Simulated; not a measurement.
# The 2H-MoTe2 bilayer (2H stacking) between two gates, part 2 of 2

Aim: screening and gap of the neutral 2H-MoTe2 bilayer (2H stacking) between oppositely charged gates.

Plane-wave DFT, PBEsol-D3(BJ), built-in PAW (the session's first sound run).

So far, gap along the path (eV): step 3 (gated layer, displacement field 0) 0.652; step 5 (displacement field -1.81 V/nm) 0.649; step 6 (displacement field 3.62 V/nm) 0.639; step 7 (displacement field -3.62 V/nm) 0.639; step 8 (displacement field 5.43 V/nm) 0.624.

### 9. The series together

This step: plane-wave DFT, PBEsol-D3(BJ), built-in PAW; response to a displacement field between two gates.

The potential behind each gate is read from every run and counted from the uncharged case.

This step gave:

- electrostatic distance between the gates: 6.091 Å
- geometric distance between the gates: 18.30 Å

Electron's potential behind the upper gate less behind the lower, less the value without field. Table of step of the electron's potential energy between the gates by displacement field D/eps0:

```
displacement field D/eps0 (V/nm)  step of the electron's potential energy between the gates (eV)
                           -3.62                                                           -2.20
                           -1.81                                                           -1.10
                            0.00                                                               0
                            1.81                                                            1.10
                            3.62                                                            2.20
                            5.43                                                            3.31
```

The smaller of the gaps on the path and on the k-mesh, counted as 0 under 0.03 eV. The gap by displacement field D/eps0:

```
displacement field D/eps0 (V/nm)  gap (eV)
                           -3.62     0.639
                           -1.81     0.649
                            0.00     0.652
                            1.81     0.649
                            3.62     0.639
                            5.43     0.624
```

By hand: 5.43 V/nm over the 18.30 Å between the sheets would give 9.93 V in vacuum; the run has 3.31 V, as over 6.09 Å.

### 10. Varying the input: hamiltonian.pseudopotentials = {"kind": "nc"}

This step: plane-wave DFT, PBEsol-D3(BJ), built-in PAW, but for the change named below.

A run with a changed input: it repeats the earlier run at 1.81 V/nm with hamiltonian.pseudopotentials to kind: nc.

Contents of input.yaml:

```yaml
crystal:
  lattice:
    - [3.4387329403, 0.0, 0.0]
    - [-1.7193664701, 2.9780300831, 0.0]
    - [0.0, 0.0, 51.097419824]
  atoms:
    - { symbol: Te, position: [0.3333333333, 0.6666666667, 0.3992373797] }
    - { symbol: Mo, position: [0.0, 0.0, 0.4347423601] }
    - { symbol: Te, position: [0.3333333333, 0.6666666667, 0.4703221438] }
    - { symbol: Te, position: [0.0, 0.0, 0.5296778562] }
    - { symbol: Mo, position: [0.3333333333, 0.6666666667, 0.5652576399] }
    - { symbol: Te, position: [0.0, 0.0, 0.6007626203] }
  periodic: [true, true, false]
  symmetry: { detect: true }
kpoints:
  mp_grid: { grid: [24, 24, 1] }
  band_path:
    path: [[0, 0, 0], [0.5, 0, 0], [0.33333333, 0.33333333, 0], [0, 0, 0]]
    npoints: 16
hamiltonian:
  xc: pbesol
  dispersion: d3bj
  pseudopotentials: { kind: nc }
scf:
  occupations: { method: fermi_dirac, width: 0.02585 }
  convergence: { dr2_threshold: 1.0e-10 }
output:
  forces: true
  eigenvalues: true
  write_potential: true
  write_density: true
  volumetric_format: npy
external_charges:
  - { charge: 0, barrier: 10, axis: 3, height: 33.197, sigma: 0.25 }
  - { charge: -0.010241, axis: 3, height: 34.697, sigma: 0.33 }
  - { charge: 0, barrier: 10, axis: 3, height: 17.9, sigma: 0.25 }
  - { charge: 0.010241, axis: 3, height: 16.4, sigma: 0.33 }
```

Run with:

```console
$ dft run input.yaml --threads 4 --pin off --max-ram 6144MiB --backend cpu --events-out ev --progress --plain --runs-dir out
```

Wall time 8 min (4 threads of Arm Neoverse V2, shared host); peak memory 5.3 GiB.

Numbers from this step:

| Quantity | Value |
| --- | --- |
| gap along the path | 0.6415 eV |
| smallest direct gap along the path | 1.219 eV |
| gap, the smaller of path and mesh | 0.6415 eV |
| potential beyond the upper barrier and gate, less the barrier, from the Fermi level | 4.361 eV |

Electronic bands along the path, in eV, zero at the Fermi level of the run, which the smearing sets inside the gap:

```
  point  band 43  band 44  band 45  band 46  band 47  band 48  band 49  band 50
      Γ    -1.44    -1.35    -1.35    -0.32     2.65     2.65     2.83     2.83
halfway    -1.58    -1.55    -1.45    -1.40     0.85     1.15     1.55     1.69
      M    -1.54    -1.46    -0.90    -0.60     0.98     1.07     1.14     1.44
halfway    -2.53    -2.25    -0.96    -0.72     0.90     1.04     1.33     1.57
      K    -2.48    -2.41    -0.79    -0.55     0.67     0.73     0.74     1.46
halfway    -1.55    -1.46    -1.23    -1.07     0.43     0.91     1.28     1.37
      Γ    -1.44    -1.35    -1.35    -0.32     2.65     2.65     2.83     2.83
```

Force by atom:

```
atom  x (eV/Å)  y (eV/Å)  z (eV/Å)   size
 Te1     0.000     0.000     0.243  0.243
 Mo2     0.000     0.000    -0.002  0.002
 Te3     0.000     0.000     0.025  0.025
 Te4     0.000     0.000     0.000  0.000
 Mo5     0.000     0.000    -0.048  0.048
 Te6     0.000     0.000    -0.201  0.201
```

```
                                                                                quantity  this run  earlier run  difference
                                                                 gap along the path (eV)    0.6415       0.6486     -0.0070
                                                 smallest direct gap along the path (eV)     1.219        1.220     -4.4e-4
potential beyond the upper barrier and gate, less the barrier, from the Fermi level (eV)     4.361        4.343       0.018
```

What moves beyond 0.01 in its unit (for the dipole 0.5 % and 5e-5 e·Å): potential beyond the upper barrier and gate, less the barrier, from the Fermi level (+0.0182 eV).

### 11. The same run with other settings

This step: plane-wave DFT, PBEsol-D3(BJ), built-in PAW.

An input spoilt on purpose, to show how the run answers: it repeats the earlier run at 1.81 V/nm with crystal.atoms[0].position to [0.42057477, 0.66666667, 0.47032214], and scf.max_iter set to 80.

input.yaml, as its differences from that of step 10:

```diff
@@ -6,3 +6,3 @@
   atoms:
-    - { symbol: Te, position: [0.3333333333, 0.6666666667, 0.3992373797] }
+    - { symbol: Te, position: [0.42057477, 0.66666667, 0.47032214] }
     - { symbol: Mo, position: [0.0, 0.0, 0.4347423601] }
@@ -22,3 +22,2 @@
   dispersion: d3bj
-  pseudopotentials: { kind: nc }
 scf:
@@ -26,2 +25,3 @@
   convergence: { dr2_threshold: 1.0e-10 }
+  max_iter: 80
 output:
```

The job ended after 10 min (4 threads; peak memory 4.9 GiB).

Residual by cycle:

cycle, log10 residual and a bar from the least value:
```
        1        2.1 ##############################
        2        2.3 ##############################
        4        0.5 #########################
        5        0.9 ###########################
        6       -0.6 #######################
        8       -1.9 ####################
        9       -3.8 ###############
       11       -5.0 ############
       12       -5.8 ##########
       13       -6.7 #######
       15       -8.7 ##
       16       -9.6
```

The run was cut off at its time limit.

After 16 cycles the residual stands at 2.5e-10.

The fault put into the input: atoms that overlap.

### 12. Summary of results

```
gap with uncharged gates                 : 0.652 eV
electrostatic distance between the gates : 6.09 Å
geometric distance between the gates     : 18.3 Å
gap at 5.43 V/nm                         : 0.624 eV
```

In words: The gap goes from 0.65 to 0.62 eV at 5.4 V/nm. The layers screen the field: the voltage is that of a vacuum gap 12.2 Å narrower than the real distance. The gates are charged sheets behind model barriers, not atoms. Gaps are the smaller of those on the path and on the mesh; band edges between these points would make them smaller still. Spin-orbit coupling is left out, which matters for the bands of elements this heavy. With this functional, D3(BJ) tends to leave the relaxed cell short of measured lattice constants, by some per cent.

[Logs are printed without paths, hosts, clocks, repeated set-up lines and the standing remarks that a program may print on its own settings, such as how far it seeks lower states.]

[Hosts, paths, dates, database ids (printed as entryN), source tags and the programs' standing remarks are cut or masked in the printed files.]

[Maps of the electrostatic potential energy from the program leave out the sawtooth potential of an applied field or a dipole correction, so their vacuum need not be flat; planar profiles and work functions include it.]
